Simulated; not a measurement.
# Slab bands of 1 layer of Pb on Au(111)

Wanted: the bands of 1 layer of Pb on Au(111), and its levels against the vacuum.

Main program and level: unnamed code; plane-wave DFT, LDA, built-in PAW, in the first sound run; inputs show where later runs differ.

## Step 1: The starting structure

The cell holds 9 atoms: 8 Au and 1 Pb. Cell: a = 2.885 Å, b = 2.885 Å, c = 36.845 Å, α = 90.0°, β = 90.0°, γ = 60.0°. Vacuum lies along c.

## Step 2: Relaxation

The structure is relaxed first, because levels and dipoles at a surface follow the positions of the outer atoms.

input.yaml reads:

```yaml
crystal:
  lattice:
    - [2.8849956672, 0.0, 0.0]
    - [1.4424978336, 2.4984795376, 0.0]
    - [0.0, 0.0, 36.8447127863]
  atoms:
    - { symbol: Au, position: [0.3333333333, 0.3333333333, 0.244268426] }
    - { symbol: Au, position: [0.6666666667, 0.6666666667, 0.3082013195] }
    - { symbol: Au, position: [0.0, 0.0, 0.372134213] }
    - { symbol: Au, position: [0.3333333333, 0.3333333333, 0.4360671065] }
    - { symbol: Au, position: [0.6666666667, 0.6666666667, 0.5] }
    - { symbol: Au, position: [0.0, 0.0, 0.5639328935] }
    - { symbol: Au, position: [0.3333333333, 0.3333333333, 0.627865787] }
    - { symbol: Au, position: [0.6666666667, 0.6666666667, 0.6917986805] }
    - { symbol: Pb, position: [0.0, 0.0, 0.755731574] }
kpoints:
  mp_grid: { grid: [18, 18, 1] }
hamiltonian:
  xc: lda
scf:
  occupations: { method: fermi_dirac, width: 0.1 }
  convergence: { dr2_threshold: 1.0e-08 }
efield:
  axis: 3
  dipole_correction: true
  ramp_position: 0.97
  ramp_width: 0.06
relax:
  f_tol: 0.01
  max_steps: 60
  constraints: [{ sites: [2, 3, 4, 5] }]
output:
  write_potential: true
  write_density: true
  volumetric_format: npy
```

Run with:

```
$ dft run input.yaml --threads 8 --pin off --max-ram 12288MiB --backend cpu --events-out ev --progress --plain --runs-dir out
```

Numbers of over 12 decimals in the logs are rounded to 6 here.

Log:

```text
Engine: dft, x86_64-unknown-linux-gnu
Pseudopotentials: kind: paw
Pseudopotential: Au, paw, valence charge 19, recommended cutoff 420 eV (normal), Au.paw
Pseudopotential: Pb, paw, valence charge 14, recommended cutoff 420 eV (normal), Pb.paw
Functional definition: SPW92
  exchange = slater_x
  correlation = pw_c
Crystal: 9 atoms, lattice volume = 265.580 Å³
Basis set: ecut = 420 eV, 5199 PW (Γ)
Bands: 100, of which v1, the nominal top of the filled ones, is band 83 counted from 1 (82 counted from 0)
Symmetry: 6 space group operations
Space group: P3m1 (ITA 156), of the structure as read, at distance tolerance 6.4e-5 Å
k-points: 37 of 324 (time reversal used)
Non-local potential: Au, projectors of the file, l = 0: 3, l = 1: 2, l = 2: 2, l = 3: 1
Non-local potential: Pb, projectors of the file, l = 0: 2, l = 1: 2, l = 2: 2, l = 3: 2
PAW form: soft (Blöchl's): semilocal exchange-correlation on the pseudo side does not see the compensation charge
PAW frozen core: Au, regenerated for the run's functional, and the local potential with it (the file was generated under x = pbe(κ = 0.804, μ = 0.219515), c = pbe(β = 0.066725))
PAW frozen core: Pb, regenerated for the run's functional, and the local potential with it (the file was generated under x = pbe(κ = 0.804, μ = 0.219515), c = pbe(β = 0.066725))
PAW one-centre angular grid: Au, 590 points (default); XC on 64 Gauss nodes
PAW one-centre angular grid: Pb, 590 points (default); XC on 64 Gauss nodes
Initial density: superposition of atomic densities (neutral atoms: chi_scale 0, normalization atom), corrected by the library's trained network
Initial wavefunctions: pseudopotential atomic-orbital guess
Functional: x = slater, c = lda
SCF iter   1: F=—  HF=-114520.466567 eV  |F-HF|=—  |Δ(HF+E_count)|=         —  Δρ=6.94e-3  dr2=3.06e0  ethr=1.77e-3  p=0.032 e·Å  D=2.21e-2 V/Å  ΔV_dip=-0.82 eV  dr2_dipole=3.24e0  V_vac-E_F(+/−)=3.99/4.80 eV  ⟨swp⟩=7.5  Hψ=15716  notcnv=0  defer=164
efield: sawtooth ramp at fractional position 0.9700 (set: `efield.ramp_position`, or a place that a band, a saddle search or an elastic batch's reference lends), width 0.0600; the density the first Hamiltonian is built on has a dipole p = 0.032 e·Å; the dipole correction subtracts the counter field D = 2.21e-2 V/Å, which shifts the + side's vacuum level by -0.82 eV against the − side's; the planar-averaged density in the ramp window peaks in size at 1.4e-5 e/Å³
preconditioner: auto → LDOS  [metal: Δε(μ)=0.021 eV  Ē_g=10.834 eV  σ=0.100 eV  W_gap=0.05  n_scr=46 (ndim 8)  ℏωp=23.0 eV  f_vac=0.398  D(μ)=2.81/eV (n_scr^D=16)  β→1.0]
SCF iter   2: F=—  HF=-114520.411940 eV  |F-HF|=—  |Δ(HF+E_count)|=   5.46e-2  Δρ=4.12e-3  dr2=8.21e-2  ethr=1.77e-3  p=0.083 e·Å  D=5.64e-2 V/Å  ΔV_dip=-2.08 eV  dr2_dipole=5.31e-3  V_vac-E_F(+/−)=3.51/5.59 eV  ⟨swp⟩=2.1  Hψ=4521  notcnv=0  defer=190
SCF iter   3: F=—  HF=-114520.404973 eV  |F-HF|=—  |Δ(HF+E_count)|=   6.97e-3  Δρ=2.79e-3  dr2=2.48e-2  ethr=4.94e-5  p=0.078 e·Å  D=5.34e-2 V/Å  ΔV_dip=-1.97 eV  dr2_dipole=2.25e-3  V_vac-E_F(+/−)=3.54/5.51 eV  ⟨swp⟩=2.2  Hψ=6342  notcnv=0  defer=212
SCF iter   4: F=—  HF=-114520.398267 eV  |F-HF|=—  |Δ(HF+E_count)|=   6.71e-3  Δρ=6.10e-4  dr2=1.42e-3  ethr=1.50e-5  p=0.082 e·Å  D=5.57e-2 V/Å  ΔV_dip=-2.05 eV  dr2_dipole=5.90e-6  V_vac-E_F(+/−)=3.52/5.57 eV  ⟨swp⟩=2.7  Hψ=6796  notcnv=0  defer=208
SCF iter   5: F=—  HF=-114520.397873 eV  |F-HF|=—  |Δ(HF+E_count)|=   3.94e-4  Δρ=7.71e-5  dr2=4.02e-5  ethr=8.56e-7  p=0.082 e·Å  D=5.57e-2 V/Å  ΔV_dip=-2.05 eV  dr2_dipole=2.64e-7  V_vac-E_F(+/−)=3.52/5.57 eV  ⟨swp⟩=2.9  Hψ=6471  notcnv=0  defer=208
SCF iter   6: F=—  HF=-114520.397850 eV  |F-HF|=—  |Δ(HF+E_count)|=   2.31e-5  Δρ=4.81e-5  dr2=1.14e-5  ethr=2.42e-8  p=0.082 e·Å  D=5.57e-2 V/Å  ΔV_dip=-2.05 eV  dr2_dipole=1.91e-8  V_vac-E_F(+/−)=3.52/5.57 eV  ⟨swp⟩=2.2  Hψ=6329  notcnv=0  defer=208
SCF iter   7: F=—  HF=-114520.397734 eV  |F-HF|=—  |Δ(HF+E_count)|=   1.16e-4  Δρ=8.71e-6  dr2=7.31e-7  ethr=6.87e-9  p=0.082 e·Å  D=5.58e-2 V/Å  ΔV_dip=-2.05 eV  dr2_dipole=2.80e-8  V_vac-E_F(+/−)=3.52/5.57 eV  ⟨swp⟩=2.5  Hψ=6711  notcnv=0  defer=179
SCF iter   8: F=—  HF=-114520.397734 eV  |F-HF|=—  |Δ(HF+E_count)|=   4.73e-8  Δρ=3.25e-6  dr2=6.72e-8  ethr=4.40e-10  p=0.082 e·Å  D=5.58e-2 V/Å  ΔV_dip=-2.06 eV  dr2_dipole=4.84e-10  V_vac-E_F(+/−)=3.52/5.58 eV  ⟨swp⟩=2.2  Hψ=5738  notcnv=0  defer=179
SCF iter   9: F=-114520.397734 eV  HF=-114520.397734 eV  |F-HF|=9.31e-10  |Δ(HF+E_count)|=   6.74e-9  Δρ=8.73e-7  dr2=4.08e-9  ethr=6.02e-12  p=0.082 e·Å  D=5.58e-2 V/Å  ΔV_dip=-2.06 eV  dr2_dipole=6.10e-10  V_vac-E_F(+/−)=3.52/5.58 eV  ⟨swp⟩=10.4  Hψ=26368  notcnv=0
SCF 1 converged in 9 iterations: F = -114520.397734 eV  dr2 = 4.08e-9
  greatest PAW one-centre occupation: 1.003 electrons in one spin orbital (limit 2), on the Au atom at site 2 (counted from 0), in its partial waves of l = 0
relax step   1: F+E_penalty+E_count = -114520.39773376 eV  Δ(F+E_penalty+E_count) = +0.000e0 eV  max|allowed force component| = 1.014e0 eV/Å  Δτ_max = 0.0000 Å  (9 SCF iters, accepted)
Initial density: handed on by an earlier stage of this run
Initial wavefunctions: those handed on with the density
iter 1 solved again at ethr=6.39e-5 eV; its pass at ethr=3.10e-3 eV (dr2=1.06e-1 eV) is discarded
SCF iter   1: F=—  HF=-114520.501346 eV  |F-HF|=—  |Δ(HF+E_count)|=         —  Δρ=5.16e-3  dr2=1.14e-1  ethr=6.39e-5  p=0.082 e·Å  D=5.58e-2 V/Å  ΔV_dip=-2.06 eV  dr2_dipole=2.95e-2  V_vac-E_F(+/−)=3.52/5.57 eV  ⟨swp⟩=1.5  Hψ=17139  notcnv=0  defer=101
efield: sawtooth ramp at fractional position 0.9700 (set: `efield.ramp_position`, or a place that a band, a saddle search or an elastic batch's reference lends), width 0.0600; the density the first Hamiltonian is built on has a dipole p = 0.082 e·Å; the dipole correction subtracts the counter field D = 5.58e-2 V/Å, which shifts the + side's vacuum level by -2.06 eV against the − side's; the planar-averaged density in the ramp window peaks in size at 5.1e-6 e/Å³
preconditioner: auto → LDOS  [metal: Δε(μ)=0.004 eV  Ē_g=10.790 eV  σ=0.100 eV  W_gap=0.01  n_scr=46 (ndim 8)  ℏωp=23.0 eV  f_vac=0.395  D(μ)=2.97/eV (n_scr^D=16)  β→1.0]
SCF iter   2: F=—  HF=-114520.493418 eV  |F-HF|=—  |Δ(HF+E_count)|=   7.93e-3  Δρ=2.44e-3  dr2=3.99e-2  ethr=6.39e-5  p=0.083 e·Å  D=5.67e-2 V/Å  ΔV_dip=-2.09 eV  dr2_dipole=2.81e-4  V_vac-E_F(+/−)=3.53/5.62 eV  ⟨swp⟩=2.1  Hψ=5902  notcnv=0  defer=101
[...]
SCF iter   6: F=—  HF=-114520.509202 eV  |F-HF|=—  |Δ(HF+E_count)|=   1.26e-4  Δρ=1.24e-5  dr2=9.25e-7  ethr=8.05e-9  p=0.082 e·Å  D=5.56e-2 V/Å  ΔV_dip=-2.05 eV  dr2_dipole=9.39e-8  V_vac-E_F(+/−)=3.50/5.54 eV  ⟨swp⟩=2.1  Hψ=5358  notcnv=0  defer=213
SCF iter   7: F=—  HF=-114520.509202 eV  |F-HF|=—  |Δ(HF+E_count)|=   5.29e-8  Δρ=3.60e-6  dr2=6.95e-8  ethr=5.57e-10  p=0.082 e·Å  D=5.56e-2 V/Å  ΔV_dip=-2.05 eV  dr2_dipole=2.03e-9  V_vac-E_F(+/−)=3.50/5.54 eV  ⟨swp⟩=2.2  Hψ=6260  notcnv=0  defer=213
SCF iter   8: F=—  HF=-114520.509202 eV  |F-HF|=—  |Δ(HF+E_count)|=   6.78e-9  Δρ=1.21e-6  dr2=1.06e-8  ethr=6.02e-12  p=0.082 e·Å  D=5.56e-2 V/Å  ΔV_dip=-2.05 eV  dr2_dipole=9.95e-10  V_vac-E_F(+/−)=3.50/5.54 eV  ⟨swp⟩=10.9  Hψ=26924  notcnv=0
SCF iter   9: F=-114520.509202 eV  HF=-114520.509202 eV  |F-HF|=4.07e-10  |Δ(HF+E_count)|=   1.25e-9  Δρ=3.12e-7  dr2=9.16e-10  ethr=6.02e-12  p=0.082 e·Å  D=5.56e-2 V/Å  ΔV_dip=-2.05 eV  dr2_dipole=1.71e-10  V_vac-E_F(+/−)=3.50/5.54 eV  ⟨swp⟩=9.5  Hψ=23654  notcnv=0
SCF 3 converged in 9 iterations: F = -114520.509202 eV  dr2 = 9.16e-10
relax step   3: F+E_penalty+E_count = -114520.50920196 eV  Δ(F+E_penalty+E_count) = -2.307e-2 eV  max|allowed force component| = 3.181e-2 eV/Å  Δτ_max = 0.0895 Å  (9 SCF iters, accepted)
SCF iter   1: F=—  HF=-114520.510005 eV  |F-HF|=—  |Δ(HF+E_count)|=         —  Δρ=5.27e-4  dr2=1.71e-3  ethr=6.81e-6  p=0.082 e·Å  D=5.56e-2 V/Å  ΔV_dip=-2.05 eV  dr2_dipole=6.06e-4  V_vac-E_F(+/−)=3.50/5.54 eV  ⟨swp⟩=3.8  Hψ=9364  notcnv=0  defer=214
efield: sawtooth ramp at fractional position 0.9700 (set: `efield.ramp_position`, or a place that a band, a saddle search or an elastic batch's reference lends), width 0.0600; the density the first Hamiltonian is built on has a dipole p = 0.082 e·Å; the dipole correction subtracts the counter field D = 5.56e-2 V/Å, which shifts the + side's vacuum level by -2.05 eV against the − side's; the planar-averaged density in the ramp window peaks in size at 4.1e-6 e/Å³
preconditioner: auto → LDOS  [metal: Δε(μ)=0.056 eV  Ē_g=10.835 eV  σ=0.100 eV  W_gap=0.14  n_scr=46 (ndim 8)  ℏωp=23.0 eV  f_vac=0.396  D(μ)=2.94/eV (n_scr^D=16)  β→1.0]
SCF iter   2: F=—  HF=-114520.509950 eV  |F-HF|=—  |Δ(HF+E_count)|=   5.44e-5  Δρ=3.57e-4  dr2=9.99e-4  ethr=1.03e-6  p=0.081 e·Å  D=5.54e-2 V/Å  ΔV_dip=-2.04 eV  dr2_dipole=2.28e-4  V_vac-E_F(+/−)=3.49/5.53 eV  ⟨swp⟩=2.4  Hψ=6279  notcnv=0  defer=214
SCF iter   3: F=—  HF=-114520.509794 eV  |F-HF|=—  |Δ(HF+E_count)|=   1.56e-4  Δρ=1.08e-4  dr2=9.60e-5  ethr=6.02e-7  p=0.082 e·Å  D=5.57e-2 V/Å  ΔV_dip=-2.05 eV  dr2_dipole=3.00e-5  V_vac-E_F(+/−)=3.49/5.55 eV  ⟨swp⟩=2.2  Hψ=5559  notcnv=0  defer=214
SCF iter   4: F=—  HF=-114520.509772 eV  |F-HF|=—  |Δ(HF+E_count)|=   2.19e-5  Δρ=2.77e-5  dr2=6.57e-6  ethr=5.78e-8  p=0.082 e·Å  D=5.57e-2 V/Å  ΔV_dip=-2.05 eV  dr2_dipole=1.95e-6  V_vac-E_F(+/−)=3.49/5.55 eV  ⟨swp⟩=3.1  Hψ=6516  notcnv=0  defer=214
SCF iter   5: F=—  HF=-114520.509620 eV  |F-HF|=—  |Δ(HF+E_count)|=   1.52e-4  Δρ=8.72e-6  dr2=4.83e-7  ethr=3.96e-9  p=0.082 e·Å  D=5.57e-2 V/Å  ΔV_dip=-2.05 eV  dr2_dipole=1.18e-7  V_vac-E_F(+/−)=3.49/5.55 eV  ⟨swp⟩=2.0  Hψ=5371  notcnv=0  defer=214
SCF iter   6: F=—  HF=-114520.509620 eV  |F-HF|=—  |Δ(HF+E_count)|=   6.71e-8  Δρ=2.69e-6  dr2=3.93e-8  ethr=2.91e-10  p=0.082 e·Å  D=5.57e-2 V/Å  ΔV_dip=-2.05 eV  dr2_dipole=7.31e-9  V_vac-E_F(+/−)=3.49/5.55 eV  ⟨swp⟩=2.0  Hψ=5403  notcnv=0  defer=214
SCF iter   7: F=-114520.509620 eV  HF=-114520.509620 eV  |F-HF|=2.05e-9  |Δ(HF+E_count)|=   5.25e-9  Δρ=7.66e-7  dr2=3.59e-9  ethr=6.02e-12  p=0.082 e·Å  D=5.57e-2 V/Å  ΔV_dip=-2.05 eV  dr2_dipole=4.13e-11  V_vac-E_F(+/−)=3.49/5.55 eV  ⟨swp⟩=10.5  Hψ=26099  notcnv=0
SCF 4 converged in 7 iterations: F = -114520.509620 eV  dr2 = 3.59e-9
relax step   4: F+E_penalty+E_count = -114520.50961965 eV  Δ(F+E_penalty+E_count) = -4.177e-4 eV  max|allowed force component| = 1.198e-3 eV/Å  Δτ_max = 0.0141 Å  (7 SCF iters, accepted)
NSCF: frozen V_eff on 37 k-points
the band table was solved once a step of the walk had ended and its energy, with any forces and stress, was formed, with the checks that follow a solve (18368 applications of the Hamiltonian). They found nothing against the state; the energy, forces and stress were not computed again (output.eigenvalues in the input reference)
WARN: The output density's exchange-correlation potential varies sharply where the density is thin. Do not read a vacuum level from v_tot or v_xc, or from such a field of the output density. On a cell that repeats whose density bears no net charge and no dipole along the vacuum's axis use v_es (v_loc + v_h of the components); under efield.dipole_correction with no amplitude use v_es + v_field, which holds any externa [...]
SCF converged after 7 iterations
Free energy (F): -114520.509620 eV
Harris-Foulkes:  -114520.509620 eV  (|F-HF|=2.05e-9)
Internal energy: -114520.415462 eV  (E = F + TS)
E sigma→0 (E₀):  -114520.462541 eV
Entropy (-TS):   -0.094158 eV (-10.462 meV/atom)
Fermi energy:    9.933717 eV
Dipole field:    D = 0.055743 V/Å  (p = 0.081813 e·Å, saw-weighted, corrected)
Work function:   Φ+ = 3.4945 eV   Φ− = 5.5484 eV
Levels:          The Fermi level and band energies are counted from a zero that moves with the ramp; work functions are not
--- Per-component energies (eV) ---
  E_band       = -3348.334773
  E_kinetic    = 5137.955238
  E_local      = -428007.959508  (includes V_loc(G=0)·N_el)
  E_nonlocal   = 1005.042334
  E_hartree    = 212063.276962
  E_xc         = -2035.673538
  E_vxc        = -2337.276668  (∫ρ·V_xc dr)
  E_paw        = -85491.185315  (= ΣΔE_a)
  E_vpaw       = -3275.123848  (= ΣTr[D̂ρ^β])
  E_aug_tail   = 0.010866  (compensation charges beyond the density's cutoff)
  E_efield     = 0.002280  (sawtooth field / dipole correction)
  E_vefield    = 2.444224  (∫n·V_field dr)
  E_ewald      = 182804.011192
  E_core_change = 4.104028  (= ΣΔE_core)
  E_smearing   = -0.094158  (= −TS)
  E_closure    = 0.000000  (closes the sum)
  Σ components = -114520.509620   (vs F -114520.509620, Δ=0.00e0)
--- Forces (eV/Å), atoms counted from 1 ---
  atom   1  Au     0.00000000     0.00000000    -0.00024698
  atom   2  Au     0.00000000     0.00000000    -0.00119800
  atom   3  Au     0.00000000    -0.00000000     0.21854519
  atom   4  Au    -0.00000000     0.00000000    -0.00822853
  atom   5  Au     0.00000000     0.00000000    -0.01424310
  atom   6  Au    -0.00000000     0.00000000    -0.19499489
  atom   7  Au     0.00000000    -0.00000000     0.00021321
  atom   8  Au     0.00000000     0.00000000     0.00073732
  atom   9  Pb     0.00000000     0.00000000    -0.00058889
  max |Σ_I F_I| component: 4.68e-6 eV/Å
--- Band table (eV; the first three rows and the last of 37) ---
  k-point 0: bands = [... 79 lower, 7.4632, 7.4632, 7.7841, 7.7841, 7.9195, 7.9946, 7.9946, 9.5615, ... 13 higher]
  k-point 1: bands = [... 79 lower, 7.2852, 7.4686, 7.6478, 7.7899, 7.9347, 8.0004, 8.6138, 9.8820, ... 13 higher]
  k-point 2: bands = [... 79 lower, 7.3290, 7.4820, 7.7688, 7.8051, 8.0165, 8.4246, 9.3230, 10.5577, ... 13 higher]
  k-point 36: bands = [... 79 lower, 8.3297, 12.3233, 12.3465, 12.3725, 12.6157, 12.6642, 12.7028, 13.0341, ... 13 higher]
--- Relaxed structure (4 steps of the walk, 4 accepted, 0 SCFs on fresh bases) ---
  F+E_penalty+E_count = -114520.50961965 eV   max|allowed force component| = 1.198e-3 eV/Å
  atoms:
    - { symbol: Au, position: [0.333333, 0.333333, 0.246745] }
    - { symbol: Au, position: [0.666667, 0.666667, 0.309749] }
    - { symbol: Au, position: [0.0, 0.0, 0.372134] }
    - { symbol: Au, position: [0.333333, 0.333333, 0.4360671065] }
    - { symbol: Au, position: [0.666667, 0.666667, 0.500000] }
    - { symbol: Au, position: [0.0, 0.0, 0.563933] }
    - { symbol: Au, position: [0.333333, 0.333333, 0.626701] }
    - { symbol: Au, position: [0.666667, 0.666667, 0.690311] }
    - { symbol: Pb, position: [4.370743791539888e-18, 0, 0.760355] }
```

The job ended after 36 s (8 threads of Intel Xeon Platinum 8488C (Sapphire Rapids), shared host; peak memory 1.7 GiB; 4.6 min of CPU time).

The steps of the relaxation:

```
step  energy less that of the first step (eV)  largest force component (eV/Å)
   1                                   0.0000                          1.0140
   2                                  -0.0884                          0.4701
   3                                  -0.1115                          0.0318
   4                                  -0.1119                          0.0012
```

The run keeps the 6 symmetry operations that it works with, so distortions that break them were not tested.

The atoms that moved most (Å):

```
atom     dx     dy      dz  length
 Pb9  0.000  0.000   0.170   0.170
 Au1  0.000  0.000   0.091   0.091
 Au2  0.000  0.000   0.057   0.057
 Au8  0.000  0.000  -0.055   0.055
 Au7  0.000  0.000  -0.043   0.043
```

Numbers from this step:

* energy at zero smearing: -114520.4625 eV
* work function, upper face: 3.495 eV
* work function, lower face: 5.548 eV
* dipole along the normal: 0.08181 e·Å
* step between the vacuum levels: -2.054 eV

The relaxation took 4 steps and lowered the energy by 0.11 eV; the largest force on the free atoms ends at 0.0012 eV/Å.

The work function of the upper face is 3.49 eV.

(Continued in part 2 of 3.)

[Logs are printed without paths, hosts, clocks, repeated set-up lines and the standing remarks that a program may print on its own settings, such as how far it seeks lower states.]

[Hosts, paths, dates, database ids (printed as entryN), source tags and the programs' standing remarks are cut or masked in the printed files.]

[Maps of the electrostatic potential energy from the program leave out the sawtooth potential of an applied field or a dipole correction, so their vacuum need not be flat; planar profiles and work functions include it.]
